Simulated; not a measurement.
**From contact to tunnelling in a linear Cu chain**

Wanted: the passage from contact to tunnelling in a linear Cu chain.

Main program and level: unnamed code; DFT PBEsol, plane waves, PAW; relaxation of a chain's period, in the first sound run; inputs show where later runs differ.

### Step 1. The structure

The cell holds 1 atom: 1 Cu. Cell: a = 7.500 Å, b = 7.500 Å, c = 2.455 Å, α = 90.0°, β = 90.0°, γ = 90.0°. Vacuum lies along a and b. The structure's axis is c.

### Step 2. Relaxing the period

Band widths follow the bond lengths, so the chain is relaxed first. The atoms and the third cell vector are free; the box across stays fixed as vacuum. Moments are seeded so that a magnetic state can form if it lies lower. A Fermi-Dirac smearing is set since the result may be a metal. The pressure printed is a third of the stress's trace over the whole box, vacuum included; only the stress along the axis is relaxed.

File input.yaml:

```yaml
crystal:
  lattice:
    - [7.5, 0.0, 0.0]
    - [0.0, 7.5, 0.0]
    - [0.0, 0.0, 2.4552]
  atoms:
    - { symbol: Cu, position: [0.5, 0.5, 0.0], spin: 0.5 }
magnetization:
  spin_polarized: true
kpoints:
  mp_grid: { grid: [1, 1, 33] }
scf:
  occupations: { method: fermi_dirac, width: 0.05 }
hamiltonian:
  xc: pbesol
relax:
  cell: { fix: [a, b, alpha, beta, gamma] }
  max_steps: 60
```

Command:

```bash
dft run input.yaml --threads 4 --pin off --max-ram 8192MiB --backend cpu --events-out ev --progress --plain --runs-dir out
```

Numbers of over 12 decimals in the logs are rounded to 6 here.

Output:

```text
Engine: dft, aarch64-unknown-linux-gnu
Pseudopotentials: kind: paw
Pseudopotential: Cu, paw, valence charge 19, recommended cutoff 420 eV (normal), Cu.paw
Functional definition: PBEsol
  exchange = pbesol_x
  correlation = pbesol_c
Crystal: 1 atoms, lattice volume = 138.105 Å³
Basis set: ecut = 420 eV, 2681 PW (Γ), exchange–correlation on 108×108×36 points (8 copies of the dense FFT grid, shifted against one another)
Bands: 14, of which v1, the nominal top of the filled ones, is band 10 counted from 1 (9 counted from 0)
Symmetry: 16 space group operations
Space group: P4/mmm (ITA 123), of the structure as read, at distance tolerance 5.2e-5 Å
Magnetic group: BNS 123.339 (UNI 999), of the structure as read, at distance tolerance 5.2e-5 Å
k-points: 17 of 33
Non-local potential: Cu, projectors of the file, l = 0: 3, l = 1: 2, l = 2: 3, l = 3: 1
PAW form: soft (Blöchl's): semilocal exchange-correlation on the pseudo side does not see the compensation charge
PAW frozen core: Cu, regenerated for the run's functional, and the local potential with it (the file was generated under x = pbe(κ = 0.804, μ = 0.219515), c = pbe(β = 0.066725))
PAW one-centre angular grid: Cu, 590 points (default); XC on 64 Gauss nodes
Initial density: superposition of atomic densities (neutral atoms: chi_scale 0, normalization atom)
Starting moments: Σ|m| = 0.5 μB on 1 of 1 site
Initial wavefunctions: pseudopotential atomic-orbital guess
Functional: x = pbesol(κ = 0.804, μ = 0.123457), c = pbesol(β = 0.046)
SCF iter   1: F=—  HF=-6586.498392 eV  |F-HF|=—  |Δ(HF+E_count)|=         —  Δρ=2.98e-2 (↑2.98e-2 ↓2.02e-2)  dr2=2.08e0  dr2_m=4.67e-2  M=0.338 μB ∫|m|=0.350 μB  β_m=0.30  ethr=3.10e-3  ⟨swp⟩=5.0  Hψ=2654  notcnv=0
preconditioner: auto → LDOS  [metal: Δε(μ)=0.028 eV  Ē_g=6.009 eV  σ=0.050 eV  W_gap=0.14  n_scr=20 (ndim 8)  ℏωp=10.5 eV  f_vac=0.741  D(μ)=2.71/eV (n_scr^D=20)]
spin=Collinear: LDOS preconditioning applied to the charge; magnetization (m = ρ↑ − ρ↓) channel mixes plain (no charge-response kernel on spin).
SCF iter   2: F=—  HF=-6586.267842 eV  |F-HF|=—  |Δ(HF+E_count)|=   2.31e-1  Δρ=1.74e-2 (↑1.74e-2 ↓5.14e-3)  dr2=2.28e-1  dr2_m=1.39e-1  M=0.175 μB ∫|m|=0.199 μB  β_m=0.30  ethr=3.10e-3  ⟨swp⟩=2.0  Hψ=1058  notcnv=0  defer=6
SCF iter   3: F=—  HF=-6586.260166 eV  |F-HF|=—  |Δ(HF+E_count)|=   7.68e-3  Δρ=1.28e-2 (↑1.28e-2 ↓4.91e-3)  dr2=1.01e-1  dr2_m=9.25e-2  M=0.151 μB ∫|m|=0.172 μB  β_m=0.30  ethr=1.20e-3  ⟨swp⟩=1.0  Hψ=470  notcnv=0  defer=6
SCF iter   4: F=—  HF=-6586.264265 eV  |F-HF|=—  |Δ(HF+E_count)|=   4.10e-3  Δρ=8.75e-3 (↑8.00e-3 ↓8.75e-3)  dr2=6.71e-3  dr2_m=8.73e-2  M=0.111 μB ∫|m|=0.119 μB  β_m=0.30  ethr=5.30e-4  ⟨swp⟩=2.0  Hψ=612  notcnv=0  defer=6
SCF iter   5: F=—  HF=-6586.286965 eV  |F-HF|=—  |Δ(HF+E_count)|=   2.27e-2  Δρ=7.89e-3 (↑6.14e-3 ↓7.89e-3)  dr2=2.96e-3  dr2_m=6.21e-2  M=0.084 μB ∫|m|=0.094 μB  β_m=0.30  ethr=3.53e-5  ⟨swp⟩=2.1  Hψ=816  notcnv=0  defer=6
SCF iter   6: F=—  HF=-6586.290730 eV  |F-HF|=—  |Δ(HF+E_count)|=   3.77e-3  Δρ=6.23e-3 (↑4.62e-3 ↓6.23e-3)  dr2=2.56e-3  dr2_m=3.71e-2  M=0.074 μB ∫|m|=0.083 μB  β_m=0.30  ethr=1.56e-5  ⟨swp⟩=1.8  Hψ=547  notcnv=0  defer=6
SCF iter   7: F=—  HF=-6586.292960 eV  |F-HF|=—  |Δ(HF+E_count)|=   2.23e-3  Δρ=4.27e-3 (↑4.27e-3 ↓2.59e-3)  dr2=2.73e-3  dr2_m=1.49e-2  M=0.085 μB ∫|m|=0.091 μB  β_m=0.30  ethr=1.35e-5  ⟨swp⟩=2.0  Hψ=791  notcnv=0  defer=6
SCF iter   8: F=—  HF=-6586.293644 eV  |F-HF|=—  |Δ(HF+E_count)|=   6.84e-4  Δρ=3.59e-3 (↑2.94e-3 ↓3.59e-3)  dr2=3.96e-4  dr2_m=1.35e-2  M=0.065 μB ∫|m|=0.072 μB  β_m=0.30  ethr=1.35e-5  ⟨swp⟩=2.0  Hψ=669  notcnv=0  defer=6
SCF iter   9: F=—  HF=-6586.294346 eV  |F-HF|=—  |Δ(HF+E_count)|=   7.02e-4  Δρ=2.77e-3 (↑2.34e-3 ↓2.77e-3)  dr2=1.84e-4  dr2_m=8.26e-3  M=0.060 μB ∫|m|=0.066 μB  β_m=0.30  ethr=2.08e-6  ⟨swp⟩=1.9  Hψ=663  notcnv=0  defer=7
Mixer restart at iter 9: flushing history
spin-set hold released at iteration 9 (site moments contracting): the magnetisation degrees of freedom join the quasi-Newton model from the next iteration; the mixer history was flushed
SCF iter  10: F=—  HF=-6586.294794 eV  |F-HF|=—  |Δ(HF+E_count)|=   4.48e-4  Δρ=2.23e-3 (↑1.88e-3 ↓2.23e-3)  dr2=1.35e-4  dr2_m=5.34e-3  M=0.055 μB ∫|m|=0.061 μB  β_m=0.52  ethr=9.66e-7  ⟨swp⟩=1.9  Hψ=647  notcnv=0  defer=7
SCF iter  11: F=—  HF=-6586.295678 eV  |F-HF|=—  |Δ(HF+E_count)|=   8.85e-4  Δρ=9.13e-4 (↑5.33e-4 ↓9.13e-4)  dr2=1.52e-4  dr2_m=6.60e-4  M=0.031 μB ∫|m|=0.035 μB  β_m=0.64  ethr=7.09e-7  ⟨swp⟩=2.2  Hψ=880  notcnv=0  defer=7
SCF iter  12: F=—  HF=-6586.295815 eV  |F-HF|=—  |Δ(HF+E_count)|=   1.36e-4  Δρ=4.28e-4 (↑4.28e-4 ↓9.78e-5)  dr2=9.40e-5  dr2_m=7.95e-5  M=0.018 μB ∫|m|=0.020 μB  β_m=0.59  ethr=7.09e-7  ⟨swp⟩=2.0  Hψ=689  notcnv=0  defer=7
SCF iter  13: F=—  HF=-6586.295859 eV  |F-HF|=—  |Δ(HF+E_count)|=   4.40e-5  Δρ=2.06e-4 (↑2.06e-4 ↓1.38e-4)  dr2=3.79e-6  dr2_m=3.71e-5  M=0.013 μB ∫|m|=0.014 μB  β_m=0.80  ethr=4.95e-7  ⟨swp⟩=1.9  Hψ=652  notcnv=0  defer=7
SCF iter  14: F=—  HF=-6586.295901 eV  |F-HF|=—  |Δ(HF+E_count)|=   4.27e-5  Δρ=1.55e-4 (↑1.41e-4 ↓1.55e-4)  dr2=7.79e-5  dr2_m=1.35e-7  M=0.000 μB ∫|m|=0.000 μB  β_m=0.80  ethr=1.99e-8  ⟨swp⟩=2.2  Hψ=939  notcnv=0  defer=7
SCF iter  15: F=—  HF=-6586.295892 eV  |F-HF|=—  |Δ(HF+E_count)|=   9.34e-6  Δρ=2.01e-5 (↑2.01e-5 ↓4.66e-6)  dr2=6.51e-7  dr2_m=9.60e-8  M=0.001 μB ∫|m|=0.001 μB  β_m=0.87  ethr=1.99e-8  ⟨swp⟩=2.0  Hψ=782  notcnv=0  defer=7
SCF iter  16: F=—  HF=-6586.295893 eV  |F-HF|=—  |Δ(HF+E_count)|=   4.64e-7  Δρ=1.01e-5 (↑4.82e-6 ↓1.01e-5)  dr2=2.38e-8  dr2_m=6.91e-8  M=0.000 μB ∫|m|=0.001 μB  β_m=0.93  ethr=5.26e-10  ⟨swp⟩=2.1  Hψ=1615  notcnv=0
SCF iter  17: F=—  HF=-6586.295893 eV  |F-HF|=—  |Δ(HF+E_count)|=   4.41e-8  Δρ=2.36e-6 (↑2.36e-6 ↓1.29e-6)  dr2=1.14e-9  dr2_m=4.19e-9  M=0.000 μB ∫|m|=0.000 μB  β_m=0.97  ethr=1.25e-10  ⟨swp⟩=3.4  Hψ=1285  notcnv=0
SCF iter  18: F=—  HF=-6586.295893 eV  |F-HF|=—  |Δ(HF+E_count)|=   2.08e-9  Δρ=9.55e-7 (↑9.55e-7 ↓2.21e-7)  dr2=5.09e-10  dr2_m=4.28e-10  M=0.000 μB ∫|m|=0.000 μB  β_m=0.98  ethr=6.00e-12  ⟨swp⟩=2.9  Hψ=1040  notcnv=0
SCF iter  19: F=-6586.295893 eV  HF=-6586.295893 eV  |F-HF|=5.46e-12  |Δ(HF+E_count)|=  1.66e-10  Δρ=1.31e-7 (↑1.31e-7 ↓2.52e-8)  dr2=2.01e-11  dr2_m=4.03e-12  M=0.000 μB ∫|m|=0.000 μB  ethr=2.68e-12  ⟨swp⟩=2.1  Hψ=939  notcnv=0
[...]
iter 12 did not close the SCF: its close was put off for a magnetic moment that had not settled (scf_convergence_deferred on its scf_iter line)
SCF iter  12: F=-6586.390887 eV  HF=-6586.390887 eV  |F-HF|=4.55e-12  |Δ(HF+E_count)|=   6.90e-9  Δρ=4.96e-7 (↑2.81e-7 ↓4.96e-7)  dr2=6.50e-11  dr2_m=1.62e-10  M=0.000 μB ∫|m|=0.000 μB  β_m=0.95  ethr=4.79e-12  ⟨swp⟩=1.8  Hψ=1685  notcnv=0
SCF iter  13: F=-6586.390887 eV  HF=-6586.390887 eV  |F-HF|=9.09e-13  |Δ(HF+E_count)|=  2.72e-10  Δρ=5.41e-8 (↑5.41e-8 ↓2.46e-8)  dr2=1.35e-12  dr2_m=1.64e-12  M=0.000 μB ∫|m|=0.000 μB  ethr=1.00e-12  ⟨swp⟩=1.5  Hψ=1460  notcnv=0
the starting moments were not kept: the SCF closed with an absolute magnetisation of 9.0e-6 μB, where they sum to 0.5 μB in size (1 site). That is at most 0.1 of that sum. Measured as dr2_m measures the in/out step, that magnetisation stands 2.1e-10 eV from none, at or under the dr2_threshold of 1.0e-7 eV: it is no larger than a step whose dr2_m would equal this threshold.
SCF 3 converged in 13 iterations: F = -6586.390887 eV  dr2 = 1.35e-12
relax step   3: F+E_penalty+E_count = -6586.39088676 eV  Δ(F+E_penalty+E_count) = -4.379e-2 eV  max|allowed force component| = 0.000e0 eV/Å  Δτ_max = 0.0000 Å  P = -0.102 GPa  Ω = 127.337 Å³  energy of the carried Pulay correction = +8.882e-4 eV  fix = [a, b, alpha, beta, gamma]  reactions: a -0.096, b -0.096 GPa  (13 SCF iters, dr2 threshold 1.00e-7 eV, accepted)
[...]
relax step   4: F+E_penalty+E_count = -6586.39103992 eV  Δ(F+E_penalty+E_count) = -1.532e-4 eV  max|allowed force component| = 0.000e0 eV/Å  Δτ_max = 0.0000 Å  P = -0.050 GPa  Ω = 126.860 Å³  energy of the carried Pulay correction = +9.285e-4 eV  fix = [a, b, alpha, beta, gamma]  reactions: a -0.096, b -0.096 GPa  (10 SCF iters, dr2 threshold 3.30e-8 eV, accepted)
Basis set: ecut = 420 eV, 2479 PW (Γ), exchange–correlation on 108×108×32 points (8 copies of the dense FFT grid, shifted against one another)
Initial wavefunctions: pseudopotential atomic-orbital guess (no wavefunctions were taken with the density)
iter 1 solved again at ethr=2.23e-7 eV; its pass at ethr=3.10e-3 eV (dr2=4.24e-5 eV) is discarded
SCF iter   1: F=—  HF=-6586.390097 eV  |F-HF|=—  |Δ(HF+E_count)|=         —  Δρ=5.09e-5 (↑5.09e-5 ↓5.09e-5)  dr2=1.97e-6  dr2_m=9.17e-12  M=-0.000 μB ∫|m|=0.000 μB  β_m=0.30  ethr=2.23e-7  ⟨swp⟩=3.3  Hψ=3989  notcnv=0
preconditioner: auto → LDOS  [metal: Δε(μ)=0.108 eV  Ē_g=7.234 eV  σ=0.050 eV  W_gap=0.48  n_scr=20 (ndim 8)  ℏωp=10.9 eV  f_vac=0.756  D(μ)=1.80/eV (n_scr^D=8)]
spin=Collinear: LDOS preconditioning applied to the charge; magnetization (m = ρ↑ − ρ↓) channel mixes plain (no charge-response kernel on spin).
SCF iter   2: F=—  HF=-6586.390098 eV  |F-HF|=—  |Δ(HF+E_count)|=   1.37e-6  Δρ=7.52e-5 (↑7.52e-5 ↓7.51e-5)  dr2=1.61e-5  dr2_m=6.00e-12  M=-0.000 μB ∫|m|=0.000 μB  β_m=0.30  ethr=1.04e-8  ⟨swp⟩=2.0  Hψ=762  notcnv=0
SCF iter   3: F=—  HF=-6586.390099 eV  |F-HF|=—  |Δ(HF+E_count)|=   1.83e-7  Δρ=5.36e-5 (↑5.36e-5 ↓5.36e-5)  dr2=8.79e-6  dr2_m=3.91e-12  M=-0.000 μB ∫|m|=0.000 μB  β_m=0.65  ethr=1.04e-8  ⟨swp⟩=1.6  Hψ=600  notcnv=0
SCF iter   4: F=—  HF=-6586.390099 eV  |F-HF|=—  |Δ(HF+E_count)|=   1.09e-8  Δρ=1.84e-5 (↑1.84e-5 ↓1.84e-5)  dr2=1.46e-6  dr2_m=2.10e-13  M=-0.000 μB ∫|m|=0.000 μB  β_m=0.62  ethr=1.04e-8  ⟨swp⟩=1.6  Hψ=550  notcnv=0
SCF iter   5: F=—  HF=-6586.390099 eV  |F-HF|=—  |Δ(HF+E_count)|=   3.20e-7  Δρ=1.13e-6 (↑1.13e-6 ↓1.13e-6)  dr2=3.50e-9  dr2_m=2.95e-14  M=-0.000 μB ∫|m|=0.000 μB  β_m=0.77  ethr=7.67e-9  ⟨swp⟩=2.5  Hψ=704  notcnv=0
SCF iter   6: F=—  HF=-6586.390099 eV  |F-HF|=—  |Δ(HF+E_count)|=   1.06e-8  Δρ=4.52e-7 (↑4.52e-7 ↓4.52e-7)  dr2=4.58e-10  dr2_m=6.41e-15  M=-0.000 μB ∫|m|=0.000 μB  β_m=0.88  ethr=1.84e-11  ⟨swp⟩=2.0  Hψ=649  notcnv=0
SCF iter   7: F=—  HF=-6586.390099 eV  |F-HF|=—  |Δ(HF+E_count)|=   2.71e-8  Δρ=8.17e-8 (↑8.17e-8 ↓8.03e-8)  dr2=1.64e-11  dr2_m=2.38e-15  M=-0.000 μB ∫|m|=0.000 μB  β_m=0.92  ethr=2.41e-12  ⟨swp⟩=2.1  Hψ=622  notcnv=0
SCF iter   8: F=-6586.390099 eV  HF=-6586.390099 eV  |F-HF|=1.09e-11  |Δ(HF+E_count)|=  5.46e-12  Δρ=7.14e-9 (↑5.60e-9 ↓7.14e-9)  dr2=1.15e-13  dr2_m=1.73e-15  M=-0.000 μB ∫|m|=0.000 μB  ethr=1.00e-12  ⟨swp⟩=4.9  Hψ=1645  notcnv=0
the starting moments were not kept: the SCF closed with an absolute magnetisation of 3.5e-7 μB, where they sum to 0.5 μB in size (1 site). That is at most 0.1 of that sum. Measured as dr2_m measures the in/out step, that magnetisation stands 3.2e-13 eV from none, at or under the dr2_threshold of 1.0e-11 eV: it is no larger than a step whose dr2_m would equal this threshold.
SCF 5 converged in 8 iterations: F = -6586.390099 eV  dr2 = 1.15e-13
relax step   5: F+E_penalty+E_count = -6586.39009895 eV  Δ(F+E_penalty+E_count) = +9.410e-4 eV  max|allowed force component| = 0.000e0 eV/Å  Δτ_max = 0.0000 Å  P = -0.051 GPa  Ω = 126.860 Å³  fix = [a, b, alpha, beta, gamma]  reactions: a -0.094, b -0.094 GPa  stress off target by 3.57e-2 GPa on what of the cell is left free  SCF on the basis re-selected at this cell (its energy is not comparable with the rows above)  (8 SCF iters)
basis re-selected at this cell: Δ(F+E_penalty+E_count) = +9.410e-4 eV, ΔP = -0.000 GPa vs the last step (what re-selecting the basis moved, of the pressure what is left beyond the Pulay correction that the steps carried, after the strain that the cell walked since its last selection, with what the two solves' SCF thresholds leave and, on support functions, any second-order correction that the steps lacked; it is no measure of the basis error at this ecutwfc). The dense FFT grid was sized anew with the basis: this SCF ran on 54×54×16 points, the steps before it on 54×54×18, so part of this shift can come from that change (see relax.cell in the input reference). [rest of the remark cut]
SCF converged after 8 iterations
Magnetization: -0.0000 μB (9.5000 up, 9.5000 down)
Absolute magnetization: 0.0000 μB (∫|ρ↑−ρ↓|, with the PAW one-centre terms)
Spin contamination: 0.0000 ħ² per cell (⟨S²⟩ above its minimum at these occupations)
Per-site moments (μB) at R_I (Å): [(-3.3873827340104666e-7, 0.930308)]
Free energy (F): -6586.390099 eV
Harris-Foulkes:  -6586.390099 eV  (|F-HF|=1.09e-11)
Internal energy: -6586.374396 eV  (E = F + TS)
E sigma→0 (E₀):  -6586.382248 eV
Entropy (-TS):   -0.015703 eV (-15.703 meV/atom)
Fermi energy:    -3.296299 eV
--- Per-component energies (eV) ---
  E_band       = -702.309087
  E_kinetic    = 300.417060
  E_local      = -9272.959413  (includes V_loc(G=0)·N_el)
  E_nonlocal   = 403.066896
  E_hartree    = 4222.977951
  E_xc         = -85.077187
  E_vxc        = -110.051244  (∫ρ·V_xc dr)
  E_paw        = -1636.765316  (= ΣΔE_a)
  E_vpaw       = -468.738582  (= ΣTr[D̂ρ^β])
  E_aug_tail   = 0.000258  (compensation charges beyond the density's cutoff)
  E_ewald      = -518.240848
  E_core_change = 0.206202  (= ΣΔE_core)
  E_smearing   = -0.015703  (= −TS)
  E_closure    = -0.000000  (closes the sum)
  Σ components = -6586.390099   (vs F -6586.390099, Δ=0.00e0)
--- Forces (eV/Å), atoms counted from 1 ---
  atom   1  Cu     0.00000000     0.00000000     0.00000000
  max |Σ_I F_I| component: 4.29e-28 eV/Å
--- Stress (GPa, compression-positive) ---
       -0.094046       0.000000       0.000000
        0.000000      -0.094046       0.000000
        0.000000       0.000000       0.035717
  P = ⅓ Tr σ = -0.0508 GPa (-0.508 kbar)
--- Relaxed structure (4 steps of the walk, 4 accepted, 1 SCFs on fresh bases) ---
  F+E_penalty+E_count = -6586.39009895 eV   max|allowed force component| = 0.000e0 eV/Å   (the final SCF, on the basis selected at the relaxed cell)
  cell:  # Å, volume = 126.8602 Å³
    - [7.5, 0.0, 0.0]
    - [0.0, 7.5, 0.0]
    - [0.0, 0.0, 2.255292]
  atoms:
    - { symbol: Cu, position: [0.5, 0.5, 0.0] }
```

Wall time 8.3 s (4 threads of Arm Neoverse V1, shared host); peak memory 0.44 GiB.

Step by step:

```csv
step,energy less that of the first step (eV),largest force component (eV/Å),pressure (GPa),volume (Å³)
1,0.0000,0.0000,-0.84,138.10
2,-0.0512,0.0000,-0.65,134.15
3,-0.0950,0.0000,-0.10,127.34
4,-0.0951,0.0000,-0.05,126.86
5*,-0.0942,0.0000,-0.05,126.86
```

Relaxation steps marked * repeat the geometry before them on a plane-wave basis chosen anew for their cell, so energy and pressure can jump there.

```csv
cell as run,before,after,change
c (Å),2.455,2.255,-8.1 %
```

The relaxed structure:

```cif
data_structure
_symmetry_space_group_name_H-M 'P 1'
_symmetry_Int_Tables_number 1
_cell_length_a 7.5000
_cell_length_b 7.5000
_cell_length_c 2.2553
_cell_angle_alpha 90.000
_cell_angle_beta 90.000
_cell_angle_gamma 90.000
_cell_volume 126.86
loop_
_atom_site_label
_atom_site_type_symbol
_atom_site_fract_x
_atom_site_fract_y
_atom_site_fract_z
_atom_site_occupancy
Cu1 Cu 0.50000 0.50000 0.00000 1
```

Numbers from this step:

| Property | Result |
| --- | --- |
| energy at zero smearing | -6586.3822 eV |
| cell length along the wire | 2.255 Å |

The cell's length comes to 2.255 Å with no moment.

(Part 1 of 4 ends here.)

[Logs are printed without paths, hosts, clocks, repeated set-up lines and the standing remarks that a program may print on its own settings, such as how far it seeks lower states.]

[Hosts, paths, dates, database ids (printed as entryN), source tags and the programs' standing remarks are cut or masked in the printed files.]
